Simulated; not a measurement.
## SiPb2 (model cell, started as cuprite): from the cell to its phonons

Wanted: phonon frequencies of SiPb2 (model cell, started as cuprite) and what follows from them.

Method: DFT PBE, scalar-relativistic, plane waves, PAW.

The structure was built from a prototype and need not be the compound's stable phase.

**1. The structure**

It takes space group Pn-3m (No. 224, cubic). Conventional cell: a = 6.381 Å, b = 6.381 Å, c = 6.381 Å, α = 90.00°, β = 90.00°, γ = 90.00°. Si has 4 Pb at 2.76 Å nearest. Pb has 2 Si at 2.76 Å nearest. Farther neighbours are not listed.

**2. Bringing the structure to rest**

Harmonic phonons are second derivatives at a point where the forces vanish, and they are wanted at zero stress, so atoms and cell are relaxed first.

The input, input.yaml:

```yaml
crystal:
  lattice:
    - [6.38134, 0.0, 0.0]
    - [0.0, 6.38134, 0.0]
    - [0.0, 0.0, 6.38134]
  atoms:
    - { symbol: Si, position: [0.0, 0.0, 0.0] }
    - { symbol: Si, position: [0.5, 0.5, 0.5] }
    - { symbol: Pb, position: [0.25, 0.25, 0.25] }
    - { symbol: Pb, position: [0.75, 0.75, 0.25] }
    - { symbol: Pb, position: [0.75, 0.25, 0.75] }
    - { symbol: Pb, position: [0.25, 0.75, 0.75] }
kpoints:
  mp_grid: { grid: [6, 6, 6] }
hamiltonian:
  xc: pbe
scf:
  occupations: { method: gaussian, width: 0.1 }
output:
  forces: true
  stress: true
  eigenvalues: true
relax:
  adjacent_minimum: "off"
  f_tol: 0.005
  max_steps: 80
  cell: { stress_tol: 0.05 }
```

The run is started by

```bash
$ dft run input.yaml --threads 8 --pin off --max-ram 14336MiB --backend cpu --events-out ev --progress --plain --runs-dir out
```

Numbers of over 12 decimals in the logs are rounded to 6 here.

What it wrote:

```text
Engine: dft, aarch64-unknown-linux-gnu
Pseudopotentials: kind: paw
Pseudopotential: Si, paw, valence charge 4, recommended cutoff 420 eV (normal), Si.paw
Pseudopotential: Pb, paw, valence charge 14, recommended cutoff 420 eV (normal), Pb.paw
Functional definition: PBE
  parameter kappa = 0.804
  parameter beta = 0.066725
  exchange = pbe_x(kappa = kappa, mu = beta*pi^2/3)
  correlation = pbe_c(beta = beta)
Crystal: 6 atoms, lattice volume = 259.858 Å³
Basis set: ecut = 420 eV, 5041 PW (Γ), exchange–correlation on 90×90×90 points (8 copies of the dense FFT grid, shifted against one another)
Bands: 39, of which v1, the nominal top of the filled ones, is band 32 counted from 1 (31 counted from 0)
Symmetry: 48 space group operations
Space group: Pn-3m (ITA 224), of the structure as read, at distance tolerance 6.4e-5 Å
k-points: 20 of 216
Non-local potential: Si, projectors of the file, l = 0: 2, l = 1: 2, l = 2: 2
Non-local potential: Pb, projectors of the file, l = 0: 2, l = 1: 2, l = 2: 2, l = 3: 2
PAW form: soft (Blöchl's): semilocal exchange-correlation on the pseudo side does not see the compensation charge
PAW one-centre angular grid: Si, 110 points (default); XC on 64 Gauss nodes
PAW one-centre angular grid: Pb, 590 points (default); XC on 64 Gauss nodes
Initial density: superposition of atomic densities (neutral atoms: chi_scale 0, normalization atom), corrected by the library's trained network
Initial wavefunctions: pseudopotential atomic-orbital guess
Functional: x = pbe(κ = 0.804, μ = 0.219515), c = pbe(β = 0.066725)
SCF iter   1: F=—  HF=-48892.171478 eV  |F-HF|=—  |Δ(HF+E_count)|=         —  Δρ=1.86e-3  dr2=2.23e-2  ethr=1.77e-3  ⟨swp⟩=10.6  Hψ=3700  notcnv=0
preconditioner: auto → Kerker (q_TF=auto, 2.160 Å⁻¹)  [metal: Δε(μ)=0.084 eV  Ē_g=13.799 eV  σ=0.100 eV  W_gap=0.41  n_scr=32 (ndim 8)  ℏωp=18.4 eV  f_vac=0.010  D(μ)=3.62/eV (n_scr^D=18)]
SCF iter   2: F=—  HF=-48892.173605 eV  |F-HF|=—  |Δ(HF+E_count)|=   2.13e-3  Δρ=1.11e-3  dr2=6.42e-3  ethr=3.49e-5  ⟨swp⟩=2.1  Hψ=1176  notcnv=0  defer=2
SCF iter   3: F=—  HF=-48892.174695 eV  |F-HF|=—  |Δ(HF+E_count)|=   1.09e-3  Δρ=2.76e-4  dr2=4.57e-4  ethr=1.00e-5  ⟨swp⟩=2.0  Hψ=910  notcnv=0  defer=2
SCF iter   4: F=—  HF=-48892.174961 eV  |F-HF|=—  |Δ(HF+E_count)|=   2.65e-4  Δρ=8.43e-5  dr2=3.67e-5  ethr=7.14e-7  ⟨swp⟩=2.0  Hψ=957  notcnv=0  defer=2
SCF iter   5: F=—  HF=-48892.174949 eV  |F-HF|=—  |Δ(HF+E_count)|=   1.24e-5  Δρ=2.16e-5  dr2=2.40e-6  ethr=5.74e-8  ⟨swp⟩=2.0  Hψ=997  notcnv=0  defer=2
SCF iter   6: F=—  HF=-48892.174949 eV  |F-HF|=—  |Δ(HF+E_count)|=   8.31e-7  Δρ=5.53e-6  dr2=1.20e-7  ethr=3.76e-9  ⟨swp⟩=2.8  Hψ=1354  notcnv=0  defer=2
SCF iter   7: F=-48892.174949 eV  HF=-48892.174949 eV  |F-HF|=1.88e-9  |Δ(HF+E_count)|=   9.97e-8  Δρ=1.92e-6  dr2=8.74e-9  ethr=1.56e-10  ⟨swp⟩=11.7  Hψ=3670  notcnv=0
SCF 1 converged in 7 iterations: F = -48892.174949 eV  dr2 = 8.74e-9
  greatest PAW one-centre occupation: 0.979 electrons in one spin orbital (limit 2), on the Pb atom at site 4 (counted from 0), in its partial waves of l = 2
relax step   1: F+E_penalty+E_count = -48892.17494944 eV  Δ(F+E_penalty+E_count) = +0.000e0 eV  max|allowed force component| = 9.252e-18 eV/Å  Δτ_max = 0.0000 Å  P = -2.024 GPa  Ω = 259.858 Å³  (7 SCF iters, dr2 threshold 1.00e-7 eV, accepted)
Crystal: 6 atoms, lattice volume = 237.948 Å³
Basis set: ecut = 420 eV, 4697 PW (Γ), exchange–correlation on 90×90×90 points (8 copies of the dense FFT grid, shifted against one another)
Initial density: handed on by an earlier stage of this run
Initial wavefunctions: those handed on with the density
iter 1 solved again at ethr=2.55e-5 eV; its pass at ethr=3.10e-3 eV (dr2=1.63e-2 eV) is discarded
SCF iter   1: F=—  HF=-48892.359544 eV  |F-HF|=—  |Δ(HF+E_count)|=         —  Δρ=1.96e-3  dr2=1.81e-2  ethr=2.55e-5  ⟨swp⟩=3.4  Hψ=5577  notcnv=0
preconditioner: auto → Kerker (q_TF=auto, 2.192 Å⁻¹)  [metal: Δε(μ)=0.026 eV  Ē_g=13.925 eV  σ=0.100 eV  W_gap=0.15  n_scr=32 (ndim 8)  ℏωp=19.3 eV  f_vac=0.000  D(μ)=4.22/eV (n_scr^D=26)]
SCF iter   2: F=—  HF=-48892.356076 eV  |F-HF|=—  |Δ(HF+E_count)|=   3.47e-3  Δρ=1.16e-3  dr2=5.19e-3  ethr=2.55e-5  ⟨swp⟩=1.8  Hψ=854  notcnv=0
SCF iter   3: F=—  HF=-48892.355164 eV  |F-HF|=—  |Δ(HF+E_count)|=   9.11e-4  Δρ=2.27e-4  dr2=1.92e-4  ethr=8.11e-6  ⟨swp⟩=2.0  Hψ=963  notcnv=0
SCF iter   4: F=—  HF=-48892.355121 eV  |F-HF|=—  |Δ(HF+E_count)|=   4.34e-5  Δρ=7.40e-5  dr2=3.30e-5  ethr=3.00e-7  ⟨swp⟩=2.1  Hψ=972  notcnv=0
SCF iter   5: F=—  HF=-48892.355130 eV  |F-HF|=—  |Δ(HF+E_count)|=   9.50e-6  Δρ=2.88e-5  dr2=3.36e-6  ethr=5.16e-8  ⟨swp⟩=2.0  Hψ=1048  notcnv=0
SCF iter   6: F=-48892.355133 eV  HF=-48892.355133 eV  |F-HF|=1.53e-7  |Δ(HF+E_count)|=   2.76e-6  Δρ=8.86e-6  dr2=2.28e-7  ethr=9.37e-10  ⟨swp⟩=9.3  Hψ=3767  notcnv=0
SCF 2 converged in 6 iterations: F = -48892.355133 eV  dr2 = 2.28e-7
  greatest PAW one-centre occupation: 0.979 electrons in one spin orbital (limit 2), on the Pb atom at site 5 (counted from 0), in its partial waves of l = 2
relax step   2: F+E_penalty+E_count = -48892.35513311 eV  Δ(F+E_penalty+E_count) = -1.802e-1 eV  max|allowed force component| = 1.002e-16 eV/Å  Δτ_max = 0.0000 Å  P = -0.479 GPa  Ω = 237.948 Å³  energy of the carried Pulay correction = +1.904e-3 eV  (6 SCF iters, dr2 threshold 6.00e-7 eV, accepted)
Crystal: 6 atoms, lattice volume = 231.882 Å³
Basis set: ecut = 420 eV, 4553 PW (Γ), exchange–correlation on 90×90×90 points (8 copies of the dense FFT grid, shifted against one another)
iter 1 solved again at ethr=2.30e-6 eV; its pass at ethr=3.10e-3 eV (dr2=1.48e-3 eV) is discarded
SCF iter   1: F=—  HF=-48892.364034 eV  |F-HF|=—  |Δ(HF+E_count)|=         —  Δρ=6.39e-4  dr2=1.60e-3  ethr=2.30e-6  ⟨swp⟩=3.0  Hψ=4772  notcnv=0
preconditioner: auto → Kerker (q_TF=auto, 2.201 Å⁻¹)  [metal: Δε(μ)=0.054 eV  Ē_g=13.998 eV  σ=0.100 eV  W_gap=0.30  n_scr=32 (ndim 8)  ℏωp=19.5 eV  f_vac=0.000  D(μ)=4.53/eV (n_scr^D=26)]
SCF iter   2: F=—  HF=-48892.363730 eV  |F-HF|=—  |Δ(HF+E_count)|=   3.04e-4  Δρ=3.87e-4  dr2=4.78e-4  ethr=2.30e-6  ⟨swp⟩=1.4  Hψ=821  notcnv=0
SCF iter   3: F=—  HF=-48892.363625 eV  |F-HF|=—  |Δ(HF+E_count)|=   1.05e-4  Δρ=7.16e-5  dr2=1.60e-5  ethr=7.46e-7  ⟨swp⟩=2.0  Hψ=957  notcnv=0
SCF iter   4: F=—  HF=-48892.363627 eV  |F-HF|=—  |Δ(HF+E_count)|=   2.57e-6  Δρ=2.21e-5  dr2=2.84e-6  ethr=2.50e-8  ⟨swp⟩=2.2  Hψ=1083  notcnv=0
SCF iter   5: F=-48892.363628 eV  HF=-48892.363628 eV  |F-HF|=2.32e-7  |Δ(HF+E_count)|=   1.04e-6  Δρ=8.77e-6  dr2=3.33e-7  ethr=8.98e-10  ⟨swp⟩=8.2  Hψ=3733  notcnv=0
SCF 3 converged in 5 iterations: F = -48892.363628 eV  dr2 = 3.33e-7
relax step   3: F+E_penalty+E_count = -48892.36362839 eV  Δ(F+E_penalty+E_count) = -8.495e-3 eV  max|allowed force component| = 5.937e-17 eV/Å  Δτ_max = 0.0000 Å  P = +0.071 GPa  Ω = 231.882 Å³  energy of the carried Pulay correction = +2.461e-3 eV  (5 SCF iters, dr2 threshold 5.75e-7 eV, accepted)
[...]
relax step   4: F+E_penalty+E_count = -48892.36372069 eV  Δ(F+E_penalty+E_count) = -9.230e-5 eV  max|allowed force component| = 1.288e-16 eV/Å  Δτ_max = 0.0000 Å  P = -0.002 GPa  Ω = 232.645 Å³  energy of the carried Pulay correction = +2.390e-3 eV  (5 SCF iters, dr2 threshold 1.25e-8 eV, accepted)
Initial wavefunctions: pseudopotential atomic-orbital guess (no wavefunctions were taken with the density)
iter 1 solved again at ethr=4.36e-7 eV; its pass at ethr=3.10e-3 eV (dr2=2.79e-4 eV) is discarded
SCF iter   1: F=—  HF=-48892.361901 eV  |F-HF|=—  |Δ(HF+E_count)|=         —  Δρ=1.07e-4  dr2=4.98e-6  ethr=4.36e-7  ⟨swp⟩=4.4  Hψ=6429  notcnv=0
preconditioner: auto → Kerker (q_TF=auto, 2.200 Å⁻¹)  [metal: Δε(μ)=0.051 eV  Ē_g=13.998 eV  σ=0.100 eV  W_gap=0.28  n_scr=32 (ndim 8)  ℏωp=19.5 eV  f_vac=0.000  D(μ)=4.57/eV (n_scr^D=26)]
SCF iter   2: F=—  HF=-48892.361862 eV  |F-HF|=—  |Δ(HF+E_count)|=   3.91e-5  Δρ=5.47e-5  dr2=1.13e-6  ethr=7.78e-9  ⟨swp⟩=2.2  Hψ=1405  notcnv=0
SCF iter   3: F=—  HF=-48892.361864 eV  |F-HF|=—  |Δ(HF+E_count)|=   1.57e-6  Δρ=7.50e-6  dr2=3.69e-8  ethr=1.77e-9  ⟨swp⟩=2.0  Hψ=1357  notcnv=0
SCF iter   4: F=—  HF=-48892.361864 eV  |F-HF|=—  |Δ(HF+E_count)|=   2.88e-8  Δρ=2.85e-7  dr2=4.44e-10  ethr=5.76e-11  ⟨swp⟩=3.0  Hψ=1503  notcnv=0
SCF iter   5: F=—  HF=-48892.361864 eV  |F-HF|=—  |Δ(HF+E_count)|=  2.91e-11  Δρ=1.63e-7  dr2=8.66e-11  ethr=1.00e-12  ⟨swp⟩=9.3  Hψ=3716  notcnv=0
SCF iter   6: F=-48892.361864 eV  HF=-48892.361864 eV  |F-HF|=3.64e-11  |Δ(HF+E_count)|=  1.46e-11  Δρ=5.05e-8  dr2=1.23e-11  ethr=1.00e-12  ⟨swp⟩=4.2  Hψ=2366  notcnv=0
SCF 5 converged in 6 iterations: F = -48892.361864 eV  dr2 = 1.23e-11
relax step   5: F+E_penalty+E_count = -48892.36186388 eV  Δ(F+E_penalty+E_count) = +1.857e-3 eV  max|allowed force component| = 1.156e-16 eV/Å  Δτ_max = 0.0000 Å  P = -0.009 GPa  Ω = 232.645 Å³  stress off target by 9.13e-3 GPa  SCF on the basis re-selected at this cell (its energy is not comparable with the rows above)  (6 SCF iters)
basis re-selected at this cell: Δ(F+E_penalty+E_count) = +1.857e-3 eV, ΔP = -0.007 GPa vs the last step (what re-selecting the basis moved, of the pressure what is left beyond the Pulay correction that the steps carried, after the strain that the cell walked since its last selection, with what the two solves' SCF thresholds leave and, on support functions, any second-order correction that the steps lacked; it is no m [...]
SCF converged after 6 iterations
Free energy (F): -48892.361864 eV
Harris-Foulkes:  -48892.361864 eV  (|F-HF|=3.64e-11)
Internal energy: -48892.339034 eV  (E = F + TS)
E sigma→0 (E₀):  -48892.350449 eV
Entropy (-TS):   -0.022830 eV (-3.805 meV/atom)
Fermi energy:    5.547268 eV
--- Per-component energies (eV) ---
  E_band       = -439.557808
  E_kinetic    = 1228.047744
  E_local      = -5605.108371  (includes V_loc(G=0)·N_el)
  E_nonlocal   = 1451.178044
  E_hartree    = 2223.628964
  E_xc         = -986.467563
  E_vxc        = -613.886296  (∫ρ·V_xc dr)
  E_paw        = -42649.094125  (= ΣΔE_a)
  E_vpaw       = -1347.047285  (= ΣTr[D̂ρ^β])
  E_aug_tail   = 0.000198  (compensation charges beyond the density's cutoff)
  E_ewald      = -4554.523925
  E_smearing   = -0.022830  (= −TS)
  E_closure    = -0.000000  (closes the sum)
  Σ components = -48892.361864   (vs F -48892.361864, Δ=0.00e0)
--- Forces (eV/Å), atoms counted from 1 ---
  atom   1  Si     0.00000000    -0.00000000    -0.00000000
  atom   2  Si    -0.00000000     0.00000000     0.00000000
  atom   3  Pb    -0.00000000    -0.00000000     0.00000000
  atom   4  Pb    -0.00000000     0.00000000     0.00000000
  atom   5  Pb     0.00000000    -0.00000000    -0.00000000
  atom   6  Pb    -0.00000000     0.00000000     0.00000000
  max |Σ_I F_I| component: 4.21e-29 eV/Å
--- Stress (GPa, compression-positive) ---
       -0.009130      -0.000000      -0.000000
       -0.000000      -0.009130       0.000000
       -0.000000       0.000000      -0.009130
  P = ⅓ Tr σ = -0.0091 GPa (-0.091 kbar)
--- Band table (eV; the first three rows and the last of 20) ---
  k-point 0: bands = [... 28 lower, 2.8946, 3.8688, 3.8688, 6.7348, 6.7348, 6.7348, 6.7523, 6.7523, ... 3 higher]
  k-point 1: bands = [... 28 lower, 3.7364, 3.9846, 4.0395, 6.1521, 6.1521, 6.3405, 6.7846, 7.2137, ... 3 higher]
  k-point 2: bands = [... 28 lower, 4.3264, 4.4956, 4.6985, 5.5893, 5.8889, 5.8889, 6.6043, 6.7035, ... 3 higher]
  k-point 19: bands = [... 28 lower, 2.8767, 5.4369, 5.4369, 5.4369, 7.3053, 7.3053, 7.3053, 7.4882, ... 3 higher]
--- Relaxed structure (4 steps of the walk, 4 accepted, 1 SCFs on fresh bases) ---
  F+E_penalty+E_count = -48892.36186388 eV   max|allowed force component| = 1.156e-16 eV/Å   (the final SCF, on the basis selected at the relaxed cell)
  cell:  # Å, volume = 232.6447 Å³
    - [6.150320, 0, 0]
    - [0, 6.150320, 0]
    - [0, 0, 6.150320]
  atoms:
    - { symbol: Si, position: [0, 0, 0] }
    - { symbol: Si, position: [0.5, 0.5, 0.5] }
    - { symbol: Pb, position: [0.25, 0.25, 0.25] }
    - { symbol: Pb, position: [0.75, 0.75, 0.25] }
    - { symbol: Pb, position: [0.75, 0.25, 0.750000] }
    - { symbol: Pb, position: [0.25, 0.75, 0.750000] }
```

The job ended after 16 s (8 threads of Arm Neoverse N1, shared host; peak memory 0.92 GiB; 2 min of CPU time).

The steps of the relaxation:

| step | energy less that of the first step (eV) | largest force component (eV/Å) | pressure (GPa) | volume (Å³) |
| --- | --- | --- | --- | --- |
| 1 | 0.0000 | 0.0000 | -2.02 | 259.86 |
| 2 | -0.1802 | 0.0000 | -0.48 | 237.95 |
| 3 | -0.1887 | 0.0000 | 0.07 | 231.88 |
| 4 | -0.1888 | 0.0000 | 0.00 | 232.64 |
| 5* | -0.1869 | 0.0000 | -0.01 | 232.64 |

Relaxation steps marked * repeat the geometry before them on a plane-wave basis chosen anew for their cell, so energy and pressure can jump there.

The run keeps the 48 symmetry operations that it works with, so distortions that break them were not tested.

| conventional cell, symmetrised | before | after | change |
| --- | --- | --- | --- |
| a (Å) | 6.381 | 6.150 | -3.6 % |
| b (Å) | 6.381 | 6.150 | -3.6 % |
| c (Å) | 6.381 | 6.150 | -3.6 % |
| volume (Å³/atom) | 43.31 | 38.77 | -10.5 % |

The relaxed structure:

```cif
data_structure
_symmetry_space_group_name_H-M 'P 1'
_symmetry_Int_Tables_number 1
_cell_length_a 6.1503
_cell_length_b 6.1503
_cell_length_c 6.1503
_cell_angle_alpha 90.000
_cell_angle_beta 90.000
_cell_angle_gamma 90.000
_cell_volume 232.64
loop_
_atom_site_label
_atom_site_type_symbol
_atom_site_fract_x
_atom_site_fract_y
_atom_site_fract_z
_atom_site_occupancy
Si1 Si 0.00000 0.00000 0.00000 1
Si2 Si 0.50000 0.50000 0.50000 1
Pb3 Pb 0.25000 0.25000 0.25000 1
Pb4 Pb 0.75000 0.75000 0.25000 1
Pb5 Pb 0.75000 0.25000 0.75000 1
Pb6 Pb 0.25000 0.75000 0.75000 1
```

Numbers from this step:

```yaml
pressure: -0.009130 GPa
volume_per_atom: 38.77 Å³
gap_on_the_k_mesh: 0 eV
```

In this step the volume went from 43.31 to 38.77 Å³/atom.

**3. Relaxation**

The relaxation is repeated from its end on the same settings, as a check that it has come to rest.

Edit input.yaml of step 2 so:

```diff
@@ -2,5 +2,5 @@
   lattice:
-    - [6.38134, 0.0, 0.0]
-    - [0.0, 6.38134, 0.0]
-    - [0.0, 0.0, 6.38134]
+    - [6.15032042, 0.0, 0.0]
+    - [0.0, 6.15032042, 0.0]
+    - [0.0, 0.0, 6.15032042]
   atoms:
```

What it wrote:

```text
[...]
Crystal: 6 atoms, lattice volume = 232.645 Å³
Basis set: ecut = 420 eV, 4553 PW (Γ), exchange–correlation on 90×90×90 points (8 copies of the dense FFT grid, shifted against one another)
Bands: 39, of which v1, the nominal top of the filled ones, is band 32 counted from 1 (31 counted from 0)
Symmetry: 48 space group operations
[...]
k-points: 20 of 216
[...]
cell:  # Å, volume = 232.6447 Å³
    - [6.15032042, 0.0, 0.0]
    - [0.0, 6.15032042, 0.0]
    - [0.0, 0.0, 6.15032042]
  atoms:
    - { symbol: Si, position: [0.0, 0.0, 0.0] }
    - { symbol: Si, position: [0.5, 0.5, 0.5] }
    - { symbol: Pb, position: [0.25, 0.25, 0.25] }
    - { symbol: Pb, position: [0.75, 0.75, 0.25] }
    - { symbol: Pb, position: [0.75, 0.25, 0.75] }
    - { symbol: Pb, position: [0.25, 0.75, 0.75] }
[key lines of the parts left out:]
SCF converged after 5 iterations
Free energy (F): -48892.361864 eV
Fermi energy:    5.547267 eV
P = ⅓ Tr σ = -0.0091 GPa (-0.091 kbar)
```

The job ended after 6.7 s (8 threads; peak memory 0.85 GiB).

Little changed from the start: no atom moved by 0.005 Å and no cell edge by 0.1 %.

In this step the volume went from 38.77 to 38.77 Å³/atom.

**4. Relaxing to small forces for the phonons**

Phonons need a cell at rest on their own settings, so the relaxation is repeated with tight tolerances on forces and stress on the k mesh and occupations of the first response run.

Edit input.yaml of step 3 so:

```diff
@@ -17,3 +17,3 @@
 scf:
-  occupations: { method: gaussian, width: 0.1 }
+  occupations: { method: methfessel_paxton, width: 0.2 }
 output:
@@ -24,4 +24,4 @@
   adjacent_minimum: "off"
-  f_tol: 0.005
-  max_steps: 80
-  cell: { stress_tol: 0.05 }
+  f_tol: 0.001
+  max_steps: 60
+  cell: { stress_tol: 0.01 }
```

What it wrote:

```text
[...]
Crystal: 6 atoms, lattice volume = 232.645 Å³
Basis set: ecut = 420 eV, 4553 PW (Γ), exchange–correlation on 90×90×90 points (8 copies of the dense FFT grid, shifted against one another)
Bands: 39, of which v1, the nominal top of the filled ones, is band 32 counted from 1 (31 counted from 0)
Symmetry: 48 space group operations
[...]
k-points: 20 of 216
[...]
--- Relaxed structure (2 steps of the walk, 2 accepted, 1 SCFs on fresh bases) ---
[...]
cell:  # Å, volume = 232.3929 Å³
    - [6.148101, 0, 0]
    - [0, 6.148101, 0]
    - [0, 0, 6.148101]
  atoms:
    - { symbol: Si, position: [0, 0, 0] }
    - { symbol: Si, position: [0.5, 0.5, 0.5] }
    - { symbol: Pb, position: [0.25, 0.25, 0.25] }
    - { symbol: Pb, position: [0.75, 0.75, 0.25] }
    - { symbol: Pb, position: [0.75, 0.25, 0.75] }
    - { symbol: Pb, position: [0.25, 0.75, 0.75] }
[key lines of the parts left out:]
SCF converged after 6 iterations
Free energy (F): -48892.351536 eV
Fermi energy:    5.563664 eV
P = ⅓ Tr σ = -0.0024 GPa (-0.024 kbar)
```

It took 9.7 s on 8 threads; peak memory 0.86 GiB; 72 s of CPU time.

Little changed from the start: no atom moved by 0.005 Å and no cell edge by 0.1 %.

Numbers from this step:

```
pressure        : -0.002386 GPa
volume per atom : 38.73 Å³
```

The forces vanish by symmetry and the pressure is -0.002 GPa, within the tolerances set. The cell now holds 38.73 Å³/atom.

(Part 1 of 2 ends here.)

[Logs are printed without paths, hosts, clocks, repeated set-up lines and the standing remarks that a program may print on its own settings, such as how far it seeks lower states.]

[Hosts, paths, dates, database ids (printed as entryN), source tags and the programs' standing remarks are cut or masked in the printed files.]
